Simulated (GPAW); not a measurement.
# Pt chain with CO on top of one atom: current against bias, fitted and tested on a withheld row

System: Pt chain with CO on top of one atom, 17 Pt, 1 C and 1 O in the cell. Cell as run: a = 9.000, b = 9.000, c = 40.800 Å, angles 90.0, 90.0, 90.0°, 19 atoms. From the study “Geometry or basis: what sets the conductance of a Pt chain with CO on top of one atom”.

Method: GPAW LCAO, PAW setups; relaxation of the junction within the symmetry of its start, lead ends held; GPAW LCAO, PAW setups; Landauer transmission from Green's functions with principal layers (ASE), zero bias (GPAW 26.7.0). Settings shared by all rows: DZP basis, PBE, grid spacing 0.18 Å, smearing width 0.1 eV, energies (-2, 2, 0.025) eV, broadening 0.0001 eV, 1×1×2 SCF mesh, 10 k-points along the leads, period 12 Å, temperature 300 K. The leads kept an estimated spacing and the cell its length, so the junction may be under some tension or compression. The geometry comes from the orbital basis, which tends to overbind, and kept the symmetry of the start, so a structure of lower symmetry may lie lower. The run had no spin polarisation, so a magnetic state, which chains and small molecules with open shells often have, wasn't tested. Spin-orbit coupling is left out, which matters for the heavy atoms here. The currents use the zero-bias T(E) throughout, which holds only while the bias is small against the distance to the nearest feature.

Current through one cell, from the zero-bias transmission. not self-consistent under bias; the bias window is split evenly.

The table, with one value held back:

```csv
bias (V),current (μA)
0.1,21.9
0.2,43.7
0.5,?
1,210.4
1.5,295.8
2,360.8
```

Q: What current should the row at bias = 0.5 V hold? Fit a suitable law to the other rows.

**Law.** With a transmission fixed at zero bias and a window split evenly, the current is odd in the bias: the first term is the conductance and the next ones follow the change of the transmission across the window. In symbols, I = c1 V + c3 V³ + c5 V⁵, with current in μA.

**Fit.** Least squares on 5 rows gives c1 = 220.972, c3 = -11.026 and c5 = 0.22014.

```csv
bias (V),computed,fit,computed − fit
0.1,21.9,22.09,-0.19
0.2,43.7,44.11,-0.41
1,210.4,210.17,0.23
1.5,295.8,295.92,-0.12
2,360.8,360.78,0.02
```

In this fit the linear term is a conductance of 2.85 G₀ (G₀ = 77.48 μS).

**Prediction.** At bias = 0.5 V the law predicts 109.11 μA. The computed value is 107.8 μA, 1.31 below the prediction (1.2 % of it). The row lies between fitted rows, so this is an interpolation. The miss is 5.7 times the rms residual of the fit, 0.23.

Cost of the run (GPAW, transmission, PBE, LCAO, Pt17CO, 19 atoms, k-mesh 1×1×2, basis dzp, transverse mesh 1×1): 4.3 min of wall time on 1 thread of Arm Neoverse V2, shared host.

[Logs are printed without paths, hosts, clocks, repeated set-up lines and the standing remarks that a program may print on its own settings, such as how far it seeks lower states.]

[Hosts, paths, dates, database ids (printed as entryN), source tags and the programs' standing remarks are cut or masked in the printed files.]
